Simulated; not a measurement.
**I(V) of Pt(111) / 3.5 Å vacuum / Re(0001)**

Wanted: I(V), the biased transmission and the potential profile of Pt(111) / 3.5 Å vacuum / Re(0001).

Main program and level: unnamed code; plane-wave DFT, PBE, PAW files; density and current solved under bias between two reservoirs (Landauer), atoms on ideal sites; PAW set soft_1.

## Step 1: The structure

The cell holds 22 atoms: 11 Pt and 11 Re. Cell: a = 2.773 Å, b = 2.773 Å, c = 62.236 Å, α = 90.0°, β = 90.0°, γ = 120.0°. It derives from Pt and Re. Regions: left lead, 11 atoms (11 Pt); right lead, 11 atoms (11 Re). Vacuum lies along c.

## Step 2: Current against voltage

The density is solved on a 8×8 mesh with one point along the slab's normal, since vacuum closes the cell; the transmission takes a finer 18×18 mesh, because tunnelling weighs small parts of the zone. The current is taken at 300 K, and the energy step of 0.036 eV resolves that Fermi function; the density is filled with the wider smearing of 0.1 eV, which the coarser mesh needs. The outer part of each lead acts as a reservoir. Both signs of the bias are run because the two electrodes differ.

Contents of input.yaml:

```yaml
crystal:
  lattice:
    - [2.7731313745, 0.0, 0.0]
    - [-1.3865656872, 2.4016022183, 0.0]
    - [0.0, 0.0, 62.2357193815]
  atoms:
    - { symbol: Pt, position: [0.0, 0.0, 0.1124756019] }
    - { symbol: Pt, position: [0.3333333333, 0.6666666667, 0.1488574789] }
    - { symbol: Pt, position: [0.6666666667, 0.3333333333, 0.1852393559] }
    - { symbol: Pt, position: [0.0, 0.0, 0.2216212329] }
    - { symbol: Pt, position: [0.3333333333, 0.6666666667, 0.2580031098] }
    - { symbol: Pt, position: [0.6666666667, 0.3333333333, 0.2943849868] }
    - { symbol: Pt, position: [0.0, 0.0, 0.3307668638] }
    - { symbol: Pt, position: [0.3333333333, 0.6666666667, 0.3671487407] }
    - { symbol: Pt, position: [0.6666666667, 0.3333333333, 0.4035306177] }
    - { symbol: Pt, position: [0.0, 0.0, 0.4399124947] }
    - { symbol: Pt, position: [0.3333333333, 0.6666666667, 0.4762943717] }
    - { symbol: Re, position: [0.3333333333, 0.6666666667, 0.5325321726] }
    - { symbol: Re, position: [0.6666666667, 0.3333333333, 0.5680313952] }
    - { symbol: Re, position: [0.3333333333, 0.6666666667, 0.6035306177] }
    - { symbol: Re, position: [0.6666666667, 0.3333333333, 0.6390298403] }
    - { symbol: Re, position: [0.3333333333, 0.6666666667, 0.6745290628] }
    - { symbol: Re, position: [0.6666666667, 0.3333333333, 0.7100282853] }
    - { symbol: Re, position: [0.3333333333, 0.6666666667, 0.7455275079] }
    - { symbol: Re, position: [0.6666666667, 0.3333333333, 0.7810267304] }
    - { symbol: Re, position: [0.3333333333, 0.6666666667, 0.816525953] }
    - { symbol: Re, position: [0.6666666667, 0.3333333333, 0.8520251755] }
    - { symbol: Re, position: [0.3333333333, 0.6666666667, 0.8875243981] }
kpoints:
  mp_grid: { grid: [8, 8, 1] }
hamiltonian:
  xc: pbe
  pseudopotentials: { kind: paw, paw: { folder: soft_1 } }
scf:
  occupations: { method: fermi_dirac, width: 0.1 }
  max_iter: 80
output:
  current_voltage:
    leads: [[4, 5], [15, 17]]
    bias: [0.3, -0.3, 0.6, -0.6]
    kmesh: [18, 18]
    de: 0.036
    electrode_ends: [10, 11]
  write_potential: true
  write_density: true
  volumetric_format: npy
  elf: true
```

Launch:

```console
dft run input.yaml --threads 4 --pin off --max-ram 15360MiB --backend cpu --events-out ev --progress --plain --runs-dir out
```

Numbers of over 12 decimals in the logs are rounded to 6 here.

What it wrote:

```text
Engine: dft, aarch64-unknown-linux-gnu
Pseudopotentials: kind: paw
Pseudopotential: Pt, paw, valence charge 18, recommended cutoff 420 eV (normal), soft_1/Pt.paw
Pseudopotential: Re, paw, valence charge 15, recommended cutoff 420 eV (normal), soft_1/Re.paw
Functional definition: PBE
  parameter kappa = 0.804
  parameter beta = 0.066725
  exchange = pbe_x(kappa = kappa, mu = beta*pi^2/3)
  correlation = pbe_c(beta = beta)
Crystal: 22 atoms, lattice volume = 414.487 Å³
Basis set: ecut = 420 eV, 8163 PW (Γ)
Bands: 218, of which v1, the nominal top of the filled ones, is band 182 counted from 1 (181 counted from 0)
Symmetry: 6 space group operations
Space group: P3m1 (ITA 156), of the structure as read, at distance tolerance 7.5e-5 Å
k-points: 10 of 64 (time reversal used)
Non-local potential: Pt, projectors of the file, l = 0: 3, l = 1: 2, l = 2: 2, l = 3: 1
Non-local potential: Re, projectors of the file, l = 0: 3, l = 1: 2, l = 2: 2, l = 3: 1
PAW form: soft (Blöchl's): semilocal exchange-correlation on the pseudo side does not see the compensation charge
PAW one-centre angular grid: Pt, 590 points (default); XC on 64 Gauss nodes
PAW one-centre angular grid: Re, 590 points (default); XC on 64 Gauss nodes
Initial density: superposition of atomic densities (neutral atoms: chi_scale 0, normalization atom)
Initial wavefunctions: pseudopotential atomic-orbital guess
Functional: x = pbe(κ = 0.804, μ = 0.219515), c = pbe(β = 0.066725)
SCF iter   1: F=—  HF=-257362.324882 eV  |F-HF|=—  |Δ(HF+E_count)|=         —  Δρ=1.53e-1  dr2=2.09e4  ethr=3.10e-3  ⟨swp⟩=7.1  Hψ=8233  notcnv=0  defer=12
preconditioner: auto → LDOS  [metal: Δε(μ)=0.025 eV  Ē_g=6.018 eV  σ=0.100 eV  W_gap=0.06  n_scr=118 (ndim 8)  ℏωp=24.9 eV  f_vac=0.174  D(μ)=16.93/eV (n_scr^D=142)  β→1.0]
SCF iter   2: F=—  HF=-257348.318180 eV  |F-HF|=—  |Δ(HF+E_count)|=    1.40e1  Δρ=1.17e-1  dr2=6.32e3  ethr=3.10e-3  ⟨swp⟩=3.0  Hψ=5754  notcnv=0  defer=38
SCF iter   3: F=—  HF=-257332.850018 eV  |F-HF|=—  |Δ(HF+E_count)|=    1.55e1  Δρ=3.46e-2  dr2=1.16e3  ethr=3.10e-3  ⟨swp⟩=3.0  Hψ=4622  notcnv=0  defer=120
SCF iter   4: F=—  HF=-257331.296395 eV  |F-HF|=—  |Δ(HF+E_count)|=    1.55e0  Δρ=1.28e-2  dr2=5.71e1  ethr=3.10e-3  ⟨swp⟩=2.3  Hψ=3004  notcnv=0  defer=120
SCF iter   5: F=—  HF=-257331.201199 eV  |F-HF|=—  |Δ(HF+E_count)|=   9.52e-2  Δρ=6.49e-3  dr2=4.66e1  ethr=3.10e-3  ⟨swp⟩=2.0  Hψ=2642  notcnv=0  defer=112
SCF iter   6: F=—  HF=-257331.148181 eV  |F-HF|=—  |Δ(HF+E_count)|=   5.30e-2  Δρ=3.52e-3  dr2=1.11e1  ethr=3.10e-3  ⟨swp⟩=2.0  Hψ=2796  notcnv=0  defer=102
SCF iter   7: F=—  HF=-257331.140037 eV  |F-HF|=—  |Δ(HF+E_count)|=   8.14e-3  Δρ=1.45e-3  dr2=8.11e-1  ethr=3.05e-3  ⟨swp⟩=1.6  Hψ=2276  notcnv=0  defer=102
SCF iter   8: F=—  HF=-257331.117224 eV  |F-HF|=—  |Δ(HF+E_count)|=   2.28e-2  Δρ=3.50e-4  dr2=5.04e-2  ethr=2.23e-4  ⟨swp⟩=1.8  Hψ=2715  notcnv=0  defer=104
SCF iter   9: F=—  HF=-257331.117242 eV  |F-HF|=—  |Δ(HF+E_count)|=   1.80e-5  Δρ=1.69e-4  dr2=4.14e-3  ethr=1.39e-5  ⟨swp⟩=1.3  Hψ=2291  notcnv=0  defer=104
SCF iter  10: F=—  HF=-257331.117227 eV  |F-HF|=—  |Δ(HF+E_count)|=   1.50e-5  Δρ=5.39e-5  dr2=1.01e-4  ethr=1.14e-6  ⟨swp⟩=1.5  Hψ=2267  notcnv=0  defer=104
SCF iter  11: F=—  HF=-257331.117253 eV  |F-HF|=—  |Δ(HF+E_count)|=   2.66e-5  Δρ=1.78e-5  dr2=5.53e-5  ethr=2.78e-8  ⟨swp⟩=2.1  Hψ=3086  notcnv=0  defer=104
SCF iter  12: F=—  HF=-257331.118391 eV  |F-HF|=—  |Δ(HF+E_count)|=   1.14e-3  Δρ=6.12e-6  dr2=4.47e-6  ethr=1.52e-8  ⟨swp⟩=1.1  Hψ=2182  notcnv=0  defer=104
SCF iter  13: F=—  HF=-257331.118391 eV  |F-HF|=—  |Δ(HF+E_count)|=   1.57e-7  Δρ=3.59e-6  dr2=3.23e-7  ethr=1.23e-9  ⟨swp⟩=2.0  Hψ=3011  notcnv=0  defer=104
SCF iter  14: F=-257331.118391 eV  HF=-257331.118391 eV  |F-HF|=9.00e-8  |Δ(HF+E_count)|=   1.28e-8  Δρ=2.40e-6  dr2=9.97e-8  ethr=2.75e-11  ⟨swp⟩=12.0  Hψ=6734  notcnv=0
SCF 1 converged in 14 iterations: F = -257331.118391 eV  dr2 = 9.97e-8
  greatest PAW one-centre occupation: 1.000 electrons in one spin orbital (limit 2), on the Pt atom at site 8 (counted from 0), in its partial waves of l = 0
bias +0 V, iteration  1: dr2 2.26e-1 eV, mean Fermi level 17.6596 eV
bias +0 V, iteration  2: dr2 4.81e-2 eV, mean Fermi level 17.6575 eV
bias +0 V, iteration  3: dr2 2.14e-3 eV, mean Fermi level 17.6591 eV
bias +0 V, iteration  4: dr2 1.58e-4 eV, mean Fermi level 17.6601 eV
bias +0 V, iteration  5: dr2 1.13e-4 eV, mean Fermi level 17.6608 eV
bias +0 V, iteration  6: dr2 1.35e-5 eV, mean Fermi level 17.6610 eV
bias +0 V, iteration  7: dr2 1.20e-6 eV, mean Fermi level 17.6611 eV
bias +0 V, iteration  8: dr2 3.71e-7 eV, mean Fermi level 17.6611 eV
bias +0 V, iteration  9: dr2 5.34e-8 eV, mean Fermi level 17.6611 eV
bias +0.3 V, iteration  1: dr2 3.33e2 eV, mean Fermi level 17.6139 eV
bias +0.3 V, iteration  2: dr2 1.86e1 eV, mean Fermi level 17.6423 eV
bias +0.3 V, iteration  3: dr2 1.11e0 eV, mean Fermi level 17.6503 eV
bias +0.3 V, iteration  4: dr2 1.93e-2 eV, mean Fermi level 17.6525 eV
bias +0.3 V, iteration  5: dr2 3.89e-4 eV, mean Fermi level 17.6523 eV
bias +0.3 V, iteration  6: dr2 1.36e-4 eV, mean Fermi level 17.6523 eV
bias +0.3 V, iteration  7: dr2 9.70e-6 eV, mean Fermi level 17.6523 eV
bias +0.3 V, iteration  8: dr2 1.29e-6 eV, mean Fermi level 17.6523 eV
bias +0.3 V, iteration  9: dr2 1.33e-7 eV, mean Fermi level 17.6523 eV
bias +0.3 V, iteration 10: dr2 3.59e-8 eV, mean Fermi level 17.6523 eV
bias -0.3 V, iteration  1: dr2 2.90e-1 eV, mean Fermi level 17.6723 eV
bias -0.3 V, iteration  2: dr2 4.36e-2 eV, mean Fermi level 17.6681 eV
bias -0.3 V, iteration  3: dr2 2.11e-3 eV, mean Fermi level 17.6701 eV
bias -0.3 V, iteration  4: dr2 1.56e-4 eV, mean Fermi level 17.6697 eV
bias -0.3 V, iteration  5: dr2 6.86e-5 eV, mean Fermi level 17.6697 eV
[...]
bias -0.6 V, iteration  5: dr2 9.11e-4 eV, mean Fermi level 17.6740 eV
bias -0.6 V, iteration  6: dr2 1.06e-4 eV, mean Fermi level 17.6741 eV
bias -0.6 V, iteration  7: dr2 9.23e-5 eV, mean Fermi level 17.6742 eV
bias -0.6 V, iteration  8: dr2 2.82e-5 eV, mean Fermi level 17.6742 eV
bias -0.6 V, iteration  9: dr2 8.94e-6 eV, mean Fermi level 17.6742 eV
bias -0.6 V, iteration 10: dr2 2.98e-6 eV, mean Fermi level 17.6742 eV
bias -0.6 V, iteration 11: dr2 4.15e-7 eV, mean Fermi level 17.6742 eV
bias -0.6 V, iteration 12: dr2 5.89e-9 eV, mean Fermi level 17.6742 eV
transmission: 137 of 1369 steps passed
transmission: 274 of 1369 steps passed
[...]
transmission: 1369 of 1369 steps passed
WARN: The output density's exchange-correlation potential varies sharply where the density is thin. Do not read a vacuum level from v_tot or v_xc, or from such a field of the output density. On a cell that repeats whose density bears no net charge and no dipole along the vacuum's axis use v_es (v_loc + v_h of the components); under efield.dipole_correction with no amplitude use v_es + v_field, which holds any externa [...]
SCF converged after 14 iterations
Free energy (F): -257331.118391 eV
Harris-Foulkes:  -257331.118391 eV  (|F-HF|=9.00e-8)
Internal energy: -257330.124020 eV  (E = F + TS)
E sigma→0 (E₀):  -257330.621206 eV
Entropy (-TS):   -0.994370 eV (-45.199 meV/atom)
Fermi energy:    17.654801 eV
--- Per-component energies (eV) ---
  E_band       = -4356.767016
  E_kinetic    = 12311.409151
  E_local      = -670066.680719  (includes V_loc(G=0)·N_el)
  E_nonlocal   = 3125.650912
  E_hartree    = 330802.030457
  E_xc         = -6474.143007
  E_vxc        = -6171.469478  (∫ρ·V_xc dr)
  E_paw        = -200073.028300  (= ΣΔE_a)
  E_vpaw       = -5159.695134  (= ΣTr[D̂ρ^β])
  E_aug_tail   = 0.013033  (compensation charges beyond the density's cutoff)
  E_ewald      = 273044.624452
  E_smearing   = -0.994370  (= −TS)
  E_closure    = -0.000000  (closes the sum)
  Σ components = -257331.118391   (vs F -257331.118391, Δ=0.00e0)
--- Band table (eV; the first three rows and the last of 10) ---
  k-point 0: bands = [... 178 lower, 16.5827, 16.5827, 16.7364, 16.7364, 16.7438, 16.7438, 16.7921, 16.8864, ... 32 higher]
  k-point 1: bands = [... 178 lower, 16.6743, 16.6917, 16.7734, 16.7831, 16.8443, 16.8620, 16.9697, 17.0340, ... 32 higher]
  k-point 2: bands = [... 178 lower, 16.8823, 16.9200, 17.0224, 17.1401, 17.1806, 17.2896, 17.4481, 17.4717, ... 32 higher]
  k-point 9: bands = [... 178 lower, 17.6412, 17.6908, 17.7041, 17.8443, 18.2355, 18.8506, 19.6017, 19.7591, ... 32 higher]
--- Current–voltage curve ---
  leads      : [4, 5] from 7.00 to 29.64 and [15, 17] from 33.14 to 55.24 Å, reservoirs outside 21.41 and 41.18
  electrodes : end at 29.64 and 33.14 Å
  density    : 238 bands, filled at a thermal energy of 1.000e-1 eV; current at 300 K
  bias (V)   current (A)   every other point   every other energy   edges, levels   drop (V)   electrons moved   misfit (meV)   iterations
        +0      0.0000e0            0.0000e0             0.0000e0        0.0000e0     +0.000            0.00e0           68.8   9
      +0.3     5.3388e-6           4.1493e-6            5.3302e-6       6.0401e-8     +0.253           2.16e-3           46.1   10
      -0.3    -3.7581e-6          -2.8682e-6           -3.7619e-6       1.7839e-8     -0.257          -3.34e-3           83.8   13
      +0.6     1.1463e-5           1.0433e-5            1.1441e-5       1.0743e-7     +0.504           3.54e-3           55.8   9
      -0.6    -8.2048e-6          -6.8386e-6           -8.2170e-6       6.6685e-8     -0.527          -8.60e-3           91.7   12
  At 0 V the conductance is 1.3633e-5 S, 2.0470e14 S/m².
```

Wall time 12 min (4 threads of Arm Neoverse V2, shared host); peak memory 2.7 GiB.

This step gave:

```
free energy                               : -257331.1184 eV
energy at zero smearing                   : -257330.6212 eV
Fermi energy                              : 17.65 eV
conductance at 0 V                        : 2.05e14 S/m²
conductance at 0 V per cell               : 0.1759 G₀
current at 0.3 V                          : 5.34e-6 A
voltage drop at 0.3 V                     : 0.2527 V
current at -0.3 V                         : -3.76e-6 A
voltage drop at -0.3 V                    : -0.2567 V
current at 0.6 V                          : 1.15e-5 A
voltage drop at 0.6 V                     : 0.5041 V
current at -0.6 V                         : -8.20e-6 A
voltage drop at -0.6 V                    : -0.5272 V
cell area                                 : 6.660 Å²
I/V at the lowest positive bias, per cell : 0.2297 G₀
```

Cell area 6.660 Å². Table of current through one cell, I by bias:

```csv
bias (V),"current through one cell, I (μA)"
-0.600,-8.20
-0.300,-3.76
0.000,0
0.300,5.34
0.600,11.5
```

Curves for up to five of the biases; the window between the two Fermi levels is ±V/2. The transmission per spin, zone mean by energy, zero at the mean Fermi level; read off at these points:

```csv
energy (eV),0 V,0.3 V,-0.3 V,0.6 V,-0.6 V
-0.576,-,-,-,0.271,0.350
-0.540,-,-,-,0.256,0.364
-0.468,-,-,-,0.249,0.361
-0.432,-,0.308,0.309,0.220,0.352
-0.396,-,0.279,0.296,0.237,0.334
-0.360,-,0.244,0.288,0.250,0.307
-0.288,0.225,0.269,0.262,0.246,0.274
-0.252,0.211,0.216,0.244,0.232,0.271
-0.216,0.216,0.207,0.261,0.236,0.261
-0.180,0.232,0.199,0.228,0.246,0.236
-0.144,0.194,0.198,0.204,0.266,0.229
-0.108,0.188,0.198,0.195,0.250,0.237
-0.072,0.167,0.206,0.205,0.247,0.211
-0.036,0.167,0.240,0.168,0.251,0.180
0.000,0.168,0.227,0.147,0.260,0.158
0.036,0.181,0.233,0.129,0.266,0.136
0.072,0.218,0.234,0.126,0.261,0.135
0.108,0.213,0.251,0.138,0.257,0.121
0.144,0.211,0.262,0.133,0.232,0.106
0.216,0.253,0.260,0.189,0.218,0.109
0.252,0.256,0.222,0.195,0.206,0.0984
0.288,0.268,0.209,0.215,0.248,0.104
0.360,-,0.207,0.228,0.282,0.163
0.396,-,0.226,0.199,0.268,0.167
0.432,-,0.252,0.192,0.229,0.193
0.468,-,-,-,0.243,0.211
0.540,-,-,-,0.256,0.236
0.576,-,-,-,0.214,0.196
```

The open channels of the leads at 0 V, zone mean by energy, zero at the Fermi level:

```csv
energy (eV),channels left,channels right
-0.288,1.84,1.44
-0.252,1.97,1.38
-0.216,2.06,1.35
-0.180,2.08,1.40
-0.144,2.12,1.28
-0.108,1.93,1.36
-0.072,1.90,1.32
-0.036,1.95,1.32
0.000,1.84,1.36
0.036,1.79,1.31
0.072,1.72,1.30
0.108,1.60,1.27
0.144,1.44,1.28
0.180,1.29,1.30
0.216,1.19,1.36
0.252,1.21,1.32
0.288,1.05,1.36
```

The Hartree potential energy less that at 0 V, planar mean by z:

```csv
z (Å),0.3 V (eV),-0.3 V (eV),0.6 V (eV),-0.6 V (eV)
0.0,-0.0141,0.0104,-0.0286,0.0198
2.5,0.0556,-0.0608,0.112,-0.122
5.0,0.123,-0.128,0.247,-0.256
7.5,0.141,-0.140,0.281,-0.285
10.0,0.140,-0.139,0.280,-0.283
12.5,0.137,-0.138,0.275,-0.280
15.0,0.134,-0.134,0.268,-0.274
17.5,0.129,-0.130,0.257,-0.270
20.0,0.126,-0.130,0.250,-0.269
22.5,0.129,-0.132,0.255,-0.273
25.0,0.132,-0.136,0.267,-0.275
27.5,0.130,-0.133,0.257,-0.271
30.0,0.116,-0.124,0.236,-0.256
32.5,-0.0484,0.0765,-0.0862,0.210
35.0,-0.100,0.109,-0.190,0.225
37.5,-0.113,0.118,-0.225,0.249
40.0,-0.117,0.120,-0.237,0.246
42.5,-0.139,0.137,-0.279,0.276
45.0,-0.141,0.141,-0.282,0.284
47.5,-0.153,0.152,-0.306,0.303
50.0,-0.156,0.156,-0.313,0.309
52.5,-0.158,0.158,-0.316,0.312
55.0,-0.159,0.158,-0.317,0.312
57.5,-0.141,0.143,-0.285,0.282
60.0,-0.0761,0.0744,-0.153,0.147
```

Valence density in the ca plane at fractional y = 0.667, with atoms of Pt and Re within 0.2 Å of it. It is the smooth field of the valence electrons, not physical close to the nuclei.

Ten even steps from '0' (0 e/Å³) to '9' (10 e/Å³), each cell a mean:
```
00001100001110000000000000000000110000000000
00001100001110000000000000000000110000000000
00000100000000000110000000110000000000010000
20000000000000013541000001342000000001342100
41000000000000027983000002564100000002565200
41000000000000027983000002564100000002565200
20000000000000014641000001342000000001343100
00000000000000001110000000110000000000111000
```
Columns run along c (16.0 Å, from fractional 0.38 to 0.63 of the cell), rows up along a (2.8 Å). Atoms in or near the plane, at fractional coordinates: Pt at (0.48, 0.33), Re at (0.53, 0.33), Re at (0.60, 0.33).

ELF in the ca plane at fractional y = 0.667, with atoms of Pt and Re within 0.2 Å of it. It is the smooth field of the valence electrons, not physical close to the nuclei.

Values, 5 rows by 16 columns, each cell a mean:
```
0.23 0.39 0.32 0.32 0.39 0.23 0.28 0.19 0.19 0.37 0.34 0.30 0.35 0.34 0.33 0.31
0.27 0.32 0.29 0.28 0.32 0.27 0.37 0.23 0.16 0.35 0.34 0.31 0.31 0.32 0.36 0.32
0.37 0.25 0.20 0.20 0.24 0.37 0.56 0.34 0.17 0.59 0.52 0.37 0.35 0.42 0.65 0.37
0.38 0.25 0.19 0.18 0.24 0.38 0.57 0.36 0.18 0.61 0.54 0.38 0.39 0.45 0.63 0.38
0.30 0.28 0.26 0.26 0.29 0.30 0.45 0.26 0.16 0.41 0.39 0.32 0.29 0.34 0.47 0.33
```
Columns run along c (16.0 Å, from fractional 0.38 to 0.63 of the cell), rows up along a (2.8 Å). Atoms in or near the plane, at fractional coordinates: Pt at (0.48, 0.33), Re at (0.53, 0.33), Re at (0.60, 0.33).

Electrostatic potential energy in the ca plane at fractional y = 0.667, with atoms of Pt and Re within 0.2 Å of it. With pseudopotentials it is smooth inside the atoms' cores, unlike the true potential.

Values in eV, 5 rows by 16 columns, each cell a mean:
```
 18  -3   4   5  -4  18  16  21  21  15  16   4  -5  16  14  14
 13   5  10  11   6  14  -2  18  20   2   5   9   3  11  -3  14
 -4  17  18  19  17  -2 -46   7  17 -34 -26  16  15  -7 -45   7
 -9  18  19  19  18  -6 -51   4  16 -40 -31  16  17 -12 -51   5
  9  11  14  14  10  10 -17  16  19 -10  -4  12   9   6 -18  12
```
Columns run along c (16.0 Å, from fractional 0.38 to 0.63 of the cell; values clipped at the 3rd and 97th percentile), rows up along a (2.8 Å). Atoms in or near the plane, at fractional coordinates: Pt at (0.48, 0.33), Re at (0.53, 0.33), Re at (0.60, 0.33).

The biased cycles converged, and the potential of a lead differs from one period to the next by at most 92 meV, more than the few hundredths of an eV wanted.

By hand: at 0.6 V the transmission averages 0.245 per spin between −V/2 and V/2, so I ≈ G0 T V = 7.748×10⁻⁵ S × 0.245 × 0.6 V = 1.1e-5 A, against 1.1e-5 A from the program's sum.

## Step 3: Slope of the curve

This step: plane-wave DFT, PBE, PAW files; density and current solved under bias between two reservoirs (Landauer), differences of the sweep; PAW set soft_1.

The dI/dV by differences by bias:

```csv
bias (V),dI/dV by differences (G0 a cell)
-0.450,0.191
-0.150,0.162
0.150,0.230
0.450,0.263
```

Rectification, by row:

```csv
|V| (V),I(+V) / |I(-V)|
0.3,1.421
0.6,1.397
```

## Step 4: Summary of results

```yaml
conductance_at_0_v: 2.0e14 S/m²
current_density_at_minus_0p6_v: -1.23e14 A/m²
current_density_at_minus_0p3_v: -5.64e13 A/m²
current_density_at_0p3_v: 8.02e13 A/m²
current_density_at_0p6_v: 1.72e14 A/m²
voltage_drop_at_0p6_v: 0.504 V
```

**Reading.** The junction passes 1.7e14 A/m² at 0.6 V and has a conductance of 2.0e14 S/m² at 0 V. With 0.18 G0 per surface cell the junction lies between tunnelling and contact. 84.0 % of the bias falls between the cuts in the two leads at 0.6 V, the rest at the reservoirs. From 0.3 to 0.6 V in size, I/V changes by a factor of 1.1 on the positive branch (near linear) and 1.1 on the negative one (near linear). The conductance at 0 V is 0.77 times I/V at 0.3 V: the 0 V transmission averaged over ±0.15 eV is 0.19; the step from there to 0.23 is the change of the transmission under bias. At ±0.6 V the current is 1.4 times larger when the lower lead has the higher Fermi level, and the half mesh gives the same sense (1.5). The leads' potential fails to repeat by up to 92 meV, more than the few hundredths of an eV wanted. On every other k-point the current differs by up to 24 % (at -0.3 V), so the mesh isn't converged. Spin-orbit coupling is left out, which matters for Pt and Re. Re(0001) is stretched by 0.45 % in plane to fit Pt(111), at its own atomic volume.

[Logs are printed without paths, hosts, clocks, repeated set-up lines and the standing remarks that a program may print on its own settings, such as how far it seeks lower states.]

[Hosts, paths, dates, database ids (printed as entryN), source tags and the programs' standing remarks are cut or masked in the printed files.]
